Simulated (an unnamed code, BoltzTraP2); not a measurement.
## MgPbSe2 (invented, CuAu-ordered zincblende type): deformation potentials from strained cells

Aim: how do the band edges of MgPbSe2 (invented, CuAu-ordered zincblende type) move and split under small strains? The cell was relaxed beforehand at this level; its volume lies 11.3 % over that of the starting entry.

Program: the unnamed code. Level of theory: DFT LDA, scalar-relativistic, plane waves, PAW. Results are calculated unless marked as measured.

## Step 1: The structure

It takes space group P-4m2 (No. 115, tetragonal). The conventional cell has a = 4.379 Å, b = 4.379 Å, c = 6.465 Å, α = 90.00°, β = 90.00°, γ = 90.00°. Mg has 4 Se at 2.57 Å nearest. Pb has 4 Se at 2.89 Å nearest. Nearest to Se lie 2 Mg at 2.57 Å and 2 Pb at 2.89 Å. Farther neighbours and most contacts between anions are not listed.

## Step 2: Tighter thresholds

The runs that follow take small differences, which need a base closer to rest than an ordinary relaxation gives.

Input file input.yaml:

```yaml
crystal:
  lattice:
    - [4.3788823595, 0.0, 0.0]
    - [0.0, 4.3788823595, 0.0]
    - [0.0, 0.0, 6.4650435733]
  atoms:
    - { symbol: Mg, position: [0.0, 0.0, 0.0] }
    - { symbol: Pb, position: [0.5, 0.5, 0.5] }
    - { symbol: Se, position: [0.0, 0.5, 0.2070975979] }
    - { symbol: Se, position: [0.5, 0.0, 0.7929024021] }
kpoints:
  mp_grid: { grid: [6, 6, 4] }
hamiltonian:
  xc: lda
scf:
  occupations: { method: fixed }
output:
  forces: true
  stress: true
  eigenvalues: true
relax:
  adjacent_minimum: "off"
  f_tol: 0.001
  max_steps: 60
  cell: { stress_tol: 0.01 }
```

On the command line:

```console
$ dft run input.yaml --threads 2 --pin off --max-ram 5120MiB --backend cpu --events-out ev --progress --plain --runs-dir out
```

Numbers of over 12 decimals in the logs are rounded to 6 here.

The program printed:

```text
Engine: dft, x86_64-unknown-linux-gnu
Pseudopotentials: kind: paw
Pseudopotential: Mg, paw, valence charge 10, recommended cutoff 420 eV (normal), Mg.paw
Pseudopotential: Pb, paw, valence charge 14, recommended cutoff 420 eV (normal), Pb.paw
Pseudopotential: Se, paw, valence charge 16, recommended cutoff 420 eV (normal), Se.paw
Functional definition: SPW92
  exchange = slater_x
[...]
F+E_penalty+E_count = -24273.20189557 eV   max|allowed force component| = 5.523e-4 eV/Å   (the final SCF, on the basis selected at the relaxed cell)
  cell:  # Å, volume = 124.0048 Å³
    - [4.379280, 0, 0]
    - [0, 4.379280, 0.0]
    - [0, 0.0, 6.465963]
  atoms:
    - { symbol: Mg, position: [0, 0, 0] }
    - { symbol: Pb, position: [0.5, 0.5, 0.5] }
    - { symbol: Se, position: [0, 0.5, 0.207127] }
    - { symbol: Se, position: [0.5, 0, 0.792873] }
[key lines of the parts left out:]
SCF converged after 6 iterations
Free energy (F): -24273.201896 eV
Fermi energy:    5.936850 eV
P = ⅓ Tr σ = -0.0012 GPa (-0.012 kbar)
```

It took 15 s on 2 threads of Intel Xeon Platinum 8259CL at 2.50GHz (Skylake/Cascade Lake), shared host; peak memory 0.49 GiB.

Little changed from the start: no atom moved by 0.005 Å and no cell edge by 0.1 %.

Numbers from this step:

| Quantity | Value |
| --- | --- |
| free energy | -24273.2019 eV |
| pressure | -0.001172 GPa |
| energy per atom | -6068.3005 eV |
| volume per atom | 31.00 Å³ |
| VBM k | -0.5, -0.5, -0.5 |
| CBM k | -0.5, -0.5, 0 |
| gap on the ground-state mesh | 0.6300 eV |
| direct gap on the ground-state mesh | 1.398 eV |

## Step 3: Effective masses

Central differences along 13 directions give the curvature at each extremum. Two step lengths are used, which the caption names.

Input file input.yaml:

```yaml
crystal:
  lattice:
    - [4.3792795128, 0.0, 0.0]
    - [0.0, 4.3792795128, 0.0]
    - [0.0, 0.0, 6.4659634646]
  atoms:
    - { symbol: Mg, position: [0.0, 0.0, 0.0] }
    - { symbol: Pb, position: [0.5, 0.5, 0.5] }
    - { symbol: Se, position: [0.0, 0.5, 0.2071273367] }
    - { symbol: Se, position: [0.5, 0.0, 0.7928726633] }
kpoints:
  mp_grid: { grid: [6, 6, 4] }
hamiltonian:
  xc: lda
scf:
  occupations: { method: gaussian, width: 0.01 }
  n_extra_bands: 10
output:
  eigenvalues: true
  eigenstates:
    kpoints:
      - [-0.5, -0.5, 0.0]
      - [-0.494424128, -0.5, 0.0]
      - [-0.5, -0.494424128, 0.0]
      - [-0.5, -0.5, 0.00823272]
      - [-0.496057263, -0.496057263, 0.0]
      - [-0.496057263, -0.503942737, 0.0]
      - [-0.496057263, -0.5, 0.005821412]
      - [-0.496057263, -0.5, -0.005821412]
      [... 257 more points cut here ...]
checkpoint:
  read: start.run
  write: ck
  compress: false
  write_wavefunctions: false
  write_every: 100000
```

The program printed:

```text
[...]
Crystal: 4 atoms, lattice volume = 124.005 Å³
Basis set: ecut = 420 eV, 2429 PW (Γ)
Bands: 38, of which v1, the nominal top of the filled ones, is band 28 counted from 1 (27 counted from 0)
Symmetry: 8 space group operations
[...]
k-points: 30 of 144 (time reversal used)
[...]
--- Band table (eV; the first three rows and the last of 30) ---
  k-point 0: bands = [... 24 lower, 3.6685, 3.7240, 4.3361, 4.3361, 7.3498, 7.9622, 8.6641, 8.6641, ... 6 higher]
  k-point 1: bands = [... 24 lower, 3.1557, 4.0877, 4.0877, 4.7314, 7.2014, 8.2307, 8.9423, 8.9423, ... 6 higher]
  k-point 2: bands = [... 24 lower, 3.4586, 3.6898, 3.6898, 5.4076, 6.8057, 8.6799, 8.9699, 9.2453, ... 6 higher]
  k-point 29: bands = [... 24 lower, 2.5509, 2.5509, 2.8720, 5.9368, 8.1151, 8.1151, 9.8510, 9.9398, ... 6 higher]
[key lines of the parts left out:]
SCF converged after 2 iterations
Free energy (F): -24273.201896 eV
Fermi energy:    6.251776 eV
```

Run time: 37 s. Hardware: 2 threads; peak memory 0.85 GiB; 73 s of CPU time.

This step gave:

| Quantity | Value |
| --- | --- |
| gap | 0.63 eV |
| least direct gap at the extrema | 1.398 eV |

Principal masses from central differences at 0.008 and 0.03 1/Å; none where several bands meet, where no mass tensor could be fitted or where the gap at the point is too small for a parabola. Band extrema:

| band | point | k1 | k2 | k3 | valleys in the zone | degeneracy | E - E_VBM (eV) | direct gap there (eV) | m1 (m_e) | m2 (m_e) | m3 (m_e) | DOS mass of one valley (m_e) | conductivity mass (m_e) | non-parabolicity (1/eV) |
| --- | --- | --- | --- | --- | --- | --- | --- | --- | --- | --- | --- | --- | --- | --- |
| conduction | M | -0.5 | -0.5 | 0 | 1 | 2 | 0.63 | 2.078 | - | - | - | - | - | - |
| conduction | Z | 0 | 0 | -0.5 | 1 | 1 | 0.8688 | 1.398 | 0.27 | 0.27 | 0.294 | 0.278 | 0.278 | - |
| conduction | R | 0 | -0.5 | -0.5 | 2 | 1 | 1.127 | 2.972 | 0.359 | 0.446 | 0.597 | 0.457 | 0.448 | - |
| valence | A | -0.5 | -0.5 | -0.5 | 1 | 1 | 0 | 2.178 | 0.24 | 0.741 | 0.741 | 0.509 | 0.437 | - |
| valence | (0.07,-0.5,0) | 0.0652 | -0.5 | 0 | 4 | 1 | -0.2774 | 2.352 | 0.293 | 1.19 | 1.42 | 0.792 | 0.605 | - |

The refined gap is 0.630 eV, within a few meV of the value on the ground-state mesh. Spin–orbit coupling is left out, and with these heavy atoms it can move the edges and change the masses.

## Step 4: Strained cell: uniform, +0.5 %

Uniform scaling of the cell gives the volume potentials and the stiffness against it.

The cell differs from the one that the last finished run ended in (a 4.379 → 4.401 Å, b 4.379 → 4.401 Å, c 6.466 → 6.498 Å).

Input file input.yaml:

```yaml
crystal:
  lattice:
    - [4.4011759104, 0.0, 0.0]
    - [0.0, 4.4011759104, 0.0]
    - [0.0, 0.0, 6.4982932819]
  atoms:
    - { symbol: Mg, position: [0.0, 0.0, 0.0] }
    - { symbol: Pb, position: [0.5, 0.5, 0.5] }
    - { symbol: Se, position: [0.0, 0.5, 0.2071273367] }
    - { symbol: Se, position: [0.5, 0.0, 0.7928726633] }
kpoints:
  mp_grid: { grid: [6, 6, 4] }
hamiltonian:
  xc: lda
scf:
  occupations: { method: gaussian, width: 0.01 }
  n_extra_bands: 8
output:
  forces: true
  stress: true
  eigenvalues: true
  eigenstates:
    kpoints:
      - [0.5, 0.5, 0.0]
      - [0.0, 0.0, 0.5]
      - [0.0, 0.5, 0.5]
      - [0.5, 0.0, 0.5]
      - [0.5, 0.5, 0.5]
  write_potential: true
  volumetric_format: npy
relax:
  adjacent_minimum: "off"
  f_tol: 0.002
  max_steps: 30
```

The program printed:

```text
[...]
k-point 29: bands = [... 24 lower, 2.4404, 2.4404, 2.7538, 5.7492, 7.9371, 7.9371, 9.6733, 9.7688, ... 4 higher]
--- Relaxed structure (3 steps of the walk, 3 accepted, 0 SCFs on fresh bases) ---
  F+E_penalty+E_count = -24273.19823383 eV   max|allowed force component| = 5.731e-5 eV/Å
  atoms:
    - { symbol: Mg, position: [0, 0.0, 0.0] }
    - { symbol: Pb, position: [0.5, 0.5, 0.5] }
    - { symbol: Se, position: [0, 0.5, 0.207610] }
    - { symbol: Se, position: [0.5, 0.0, 0.792390] }
[key lines of the parts left out:]
SCF converged after 4 iterations
Free energy (F): -24273.198234 eV
Fermi energy:    6.087853 eV
P = ⅓ Tr σ = -0.6190 GPa (-6.190 kbar)
```

It took 17 s on 2 threads; peak memory 0.49 GiB; 34 s of CPU time.

Hardly anything moved in the relaxation; the energy changed by under 0.2 meV an atom.

From the run's Fermi level; bands 1 to 28 are filled. Levels at the listed points:

| k1 | k2 | k3 | band 26 (eV) | band 27 (eV) | band 28 (eV) | band 29 (eV) | band 30 (eV) | band 31 (eV) |
| --- | --- | --- | --- | --- | --- | --- | --- | --- |
| 0.5 | 0.5 | 0 | -3.381 | -3.07 | -1.74 | 0.3388 | 0.3388 | 3.004 |
| 0 | 0 | 0.5 | -2.533 | -2.533 | -0.8594 | 0.5419 | 2.43 | 2.694 |
| 0 | 0.5 | 0.5 | -2.486 | -2.304 | -2.147 | 0.7998 | 2.416 | 3.05 |
| 0.5 | 0 | 0.5 | -2.486 | -2.304 | -2.147 | 0.7998 | 2.416 | 3.05 |
| 0.5 | 0.5 | 0.5 | -3.647 | -3.334 | -0.3387 | 1.849 | 1.849 | 3.585 |

The pressure is -0.62 GPa.

## Step 5: Strained cell: uniform, -0.5 %

The opposite sign, so that central differences cancel the even orders.

The cell differs from the one that the last finished run ended in (a 4.401 → 4.357 Å, b 4.401 → 4.357 Å, c 6.498 → 6.434 Å).

input.yaml: that of step 4 with these lines changed.

```diff
@@ -2,5 +2,5 @@
   lattice:
-    - [4.4011759104, 0.0, 0.0]
-    - [0.0, 4.4011759104, 0.0]
-    - [0.0, 0.0, 6.4982932819]
+    - [4.3573831153, 0.0, 0.0]
+    - [0.0, 4.3573831153, 0.0]
+    - [0.0, 0.0, 6.4336336473]
   atoms:
```

The program printed:

```text
[...]
Crystal: 4 atoms, lattice volume = 122.154 Å³
Basis set: ecut = 420 eV, 2381 PW (Γ)
Bands: 36, of which v1, the nominal top of the filled ones, is band 28 counted from 1 (27 counted from 0)
Symmetry: 8 space group operations
[...]
k-points: 30 of 144 (time reversal used)
[...]
k-point 29: bands = [... 24 lower, 2.6636, 2.6636, 2.9928, 6.1291, 8.2967, 8.2967, 10.0319, 10.1138, ... 4 higher]
--- Relaxed structure (3 steps of the walk, 3 accepted, 0 SCFs on fresh bases) ---
  F+E_penalty+E_count = -24273.19814505 eV   max|allowed force component| = 3.741e-5 eV/Å
  atoms:
    - { symbol: Mg, position: [0, 0.0, 0] }
    - { symbol: Pb, position: [0.5, 0.5, 0.5] }
    - { symbol: Se, position: [0, 0.5, 0.206673] }
    - { symbol: Se, position: [0.5, 0.0, 0.793327] }
[key lines of the parts left out:]
SCF converged after 4 iterations
Free energy (F): -24273.198145 eV
Fermi energy:    6.419389 eV
P = ⅓ Tr σ = 0.6604 GPa (6.604 kbar)
```

Run time: 16 s. Hardware: 2 threads; peak memory 0.49 GiB; 30 s of CPU time.

Hardly anything moved in the relaxation; the energy changed by under 0.2 meV an atom.

From the run's Fermi level; bands 1 to 28 are filled. Levels at the listed points:

| k1 | k2 | k3 | band 26 (eV) | band 27 (eV) | band 28 (eV) | band 29 (eV) | band 30 (eV) | band 31 (eV) |
| --- | --- | --- | --- | --- | --- | --- | --- | --- |
| 0.5 | 0.5 | 0 | -3.473 | -3.153 | -1.786 | 0.2904 | 0.2904 | 2.999 |
| 0 | 0 | 0.5 | -2.592 | -2.592 | -0.8283 | 0.5654 | 2.425 | 2.74 |
| 0 | 0.5 | 0.5 | -2.549 | -2.354 | -2.172 | 0.8242 | 2.449 | 3.109 |
| 0.5 | 0 | 0.5 | -2.549 | -2.354 | -2.172 | 0.8242 | 2.449 | 3.109 |
| 0.5 | 0.5 | 0.5 | -3.756 | -3.427 | -0.2902 | 1.877 | 1.877 | 3.612 |

The pressure is 0.66 GPa.

## Step 6: Strained cell: along x, +0.5 %

A stretch along x gives the potentials and stresses for that axis.

The cell differs from the one that the last finished run ended in (a 4.357 → 4.401 Å, b 4.357 → 4.379 Å, c 6.434 → 6.466 Å).

input.yaml: that of step 5 with these lines changed.

```diff
@@ -2,5 +2,5 @@
   lattice:
-    - [4.3573831153, 0.0, 0.0]
-    - [0.0, 4.3573831153, 0.0]
-    - [0.0, 0.0, 6.4336336473]
+    - [4.4011759104, 0.0, 0.0]
+    - [0.0, 4.3792795128, 0.0]
+    - [0.0, 0.0, 6.4659634646]
   atoms:
```

The program printed:

```text
[...]
Crystal: 4 atoms, lattice volume = 124.625 Å³
Basis set: ecut = 420 eV, 2437 PW (Γ)
Bands: 36, of which v1, the nominal top of the filled ones, is band 28 counted from 1 (27 counted from 0)
Symmetry: 4 space group operations
[...]
k-points: 48 of 144 (time reversal used)
[...]
--- Relaxed structure (5 steps of the walk, 5 accepted, 0 SCFs on fresh bases) ---
  F+E_penalty+E_count = -24273.20139400 eV   max|allowed force component| = 3.590e-5 eV/Å
  atoms:
    - { symbol: Mg, position: [0.0, 0.0, -0.000385879] }
    - { symbol: Pb, position: [0.5, 0.500000, 0.499566] }
    - { symbol: Se, position: [0.0, 0.500000, 0.207597] }
    - { symbol: Se, position: [0.5, 0.0, 0.793222] }
[key lines of the parts left out:]
SCF converged after 2 iterations
Free energy (F): -24273.201394 eV
Fermi energy:    6.198375 eV
P = ⅓ Tr σ = -0.2063 GPa (-2.063 kbar)
```

It took 34 s on 2 threads; peak memory 0.54 GiB.

Hardly anything moved in the relaxation; the energy changed by under 0.2 meV an atom.

From the run's Fermi level; bands 1 to 28 are filled. Levels at the listed points:

| k1 | k2 | k3 | band 26 (eV) | band 27 (eV) | band 28 (eV) | band 29 (eV) | band 30 (eV) | band 31 (eV) |
| --- | --- | --- | --- | --- | --- | --- | --- | --- |
| 0.5 | 0.5 | 0 | -3.408 | -3.095 | -1.753 | 0.3162 | 0.3309 | 3.008 |
| 0 | 0 | 0.5 | -2.576 | -2.542 | -0.8531 | 0.5468 | 2.428 | 2.702 |
| 0 | 0.5 | 0.5 | -2.527 | -2.341 | -2.162 | 0.8107 | 2.409 | 3.064 |
| 0.5 | 0 | 0.5 | -2.502 | -2.316 | -2.148 | 0.8204 | 2.431 | 3.074 |
| 0.5 | 0.5 | 0.5 | -3.681 | -3.365 | -0.3162 | 1.857 | 1.879 | 3.606 |

## Step 7: Strained cell: along x, -0.5 %

The opposite sign, so that central differences cancel the even orders.

The cell differs from the one that the last finished run ended in (a 4.401 → 4.357 Å).

input.yaml: that of step 6 with these lines changed.

```diff
@@ -2,3 +2,3 @@
   lattice:
-    - [4.4011759104, 0.0, 0.0]
+    - [4.3573831153, 0.0, 0.0]
     - [0.0, 4.3792795128, 0.0]
```

The program printed:

```text
[...]
Crystal: 4 atoms, lattice volume = 123.385 Å³
Basis set: ecut = 420 eV, 2409 PW (Γ)
Bands: 36, of which v1, the nominal top of the filled ones, is band 28 counted from 1 (27 counted from 0)
Symmetry: 4 space group operations
[...]
k-points: 48 of 144 (time reversal used)
[...]
--- Relaxed structure (4 steps of the walk, 3 accepted, 0 SCFs on fresh bases) ---
  F+E_penalty+E_count = -24273.20140093 eV   max|allowed force component| = 3.792e-5 eV/Å
  atoms:
    - { symbol: Mg, position: [0.0, 0, 0.000403852] }
    - { symbol: Pb, position: [0.5, 0.500000, 0.500437] }
    - { symbol: Se, position: [0.0, 0.500000, 0.206678] }
    - { symbol: Se, position: [0.5, 0, 0.792481] }
[key lines of the parts left out:]
SCF converged after 5 iterations
Free energy (F): -24273.201401 eV
Fermi energy:    6.298463 eV
P = ⅓ Tr σ = 0.2086 GPa (2.086 kbar)
```

Elapsed: 31 s, on 2 threads; peak memory 0.53 GiB.

No atom moved by 0.005 Å in the relaxation.

From the run's Fermi level; bands 1 to 28 are filled. Levels at the listed points:

| k1 | k2 | k3 | band 26 (eV) | band 27 (eV) | band 28 (eV) | band 29 (eV) | band 30 (eV) | band 31 (eV) |
| --- | --- | --- | --- | --- | --- | --- | --- | --- |
| 0.5 | 0.5 | 0 | -3.434 | -3.12 | -1.764 | 0.3063 | 0.3214 | 3.005 |
| 0 | 0 | 0.5 | -2.575 | -2.541 | -0.8282 | 0.5689 | 2.432 | 2.745 |
| 0 | 0.5 | 0.5 | -2.499 | -2.309 | -2.15 | 0.8209 | 2.464 | 3.104 |
| 0.5 | 0 | 0.5 | -2.526 | -2.334 | -2.164 | 0.8108 | 2.442 | 3.092 |
| 0.5 | 0.5 | 0.5 | -3.708 | -3.388 | -0.3063 | 1.854 | 1.878 | 3.601 |

## Step 8: Strained cell: along z, +0.5 %

A stretch along z gives the potentials and stresses for that axis.

The cell differs from the one that the last finished run ended in (a 4.357 → 4.379 Å, c 6.466 → 6.498 Å).

input.yaml: that of step 7 with these lines changed.

```diff
@@ -2,5 +2,5 @@
   lattice:
-    - [4.3573831153, 0.0, 0.0]
+    - [4.3792795128, 0.0, 0.0]
     - [0.0, 4.3792795128, 0.0]
-    - [0.0, 0.0, 6.4659634646]
+    - [0.0, 0.0, 6.4982932819]
   atoms:
```

The program printed:

```text
[...]
Crystal: 4 atoms, lattice volume = 124.625 Å³
Basis set: ecut = 420 eV, 2437 PW (Γ)
Bands: 36, of which v1, the nominal top of the filled ones, is band 28 counted from 1 (27 counted from 0)
Symmetry: 8 space group operations
[...]
k-points: 30 of 144 (time reversal used)
[...]
k-point 29: bands = [... 24 lower, 2.5131, 2.5131, 2.8294, 5.8575, 8.0341, 8.0341, 9.7677, 9.8599, ... 4 higher]
--- Relaxed structure (3 steps of the walk, 3 accepted, 0 SCFs on fresh bases) ---
  F+E_penalty+E_count = -24273.20138388 eV   max|allowed force component| = 6.856e-5 eV/Å
  atoms:
    - { symbol: Mg, position: [0, 0.0, 0] }
    - { symbol: Pb, position: [0.5, 0.5, 0.500000] }
    - { symbol: Se, position: [0, 0.5, 0.207515] }
    - { symbol: Se, position: [0.5, 0.0, 0.792485] }
[key lines of the parts left out:]
SCF converged after 4 iterations
Free energy (F): -24273.201384 eV
Fermi energy:    6.186664 eV
P = ⅓ Tr σ = -0.2231 GPa (-2.231 kbar)
```

The job ended after 15 s (2 threads; peak memory 0.49 GiB; 29 s of CPU time).

From the run's Fermi level; bands 1 to 28 are filled. Levels at the listed points:

| k1 | k2 | k3 | band 26 (eV) | band 27 (eV) | band 28 (eV) | band 29 (eV) | band 30 (eV) | band 31 (eV) |
| --- | --- | --- | --- | --- | --- | --- | --- | --- |
| 0.5 | 0.5 | 0 | -3.407 | -3.094 | -1.75 | 0.3293 | 0.3293 | 3.002 |
| 0 | 0 | 0.5 | -2.531 | -2.531 | -0.8352 | 0.5639 | 2.435 | 2.738 |
| 0 | 0.5 | 0.5 | -2.485 | -2.297 | -2.15 | 0.8 | 2.448 | 3.079 |
| 0.5 | 0 | 0.5 | -2.485 | -2.297 | -2.15 | 0.8 | 2.448 | 3.079 |
| 0.5 | 0.5 | 0.5 | -3.674 | -3.357 | -0.3292 | 1.847 | 1.847 | 3.581 |

(Part 1 of 2 ends here.)

[Launcher and loader lines and one remark on files are left out of these logs.]

[Logs are printed without paths, hosts, clocks, repeated set-up lines and the standing remarks that a program may print on its own settings, such as how far it seeks lower states.]

[Hosts, paths, dates, database ids (printed as entryN), source tags and the programs' standing remarks are cut or masked in the printed files.]
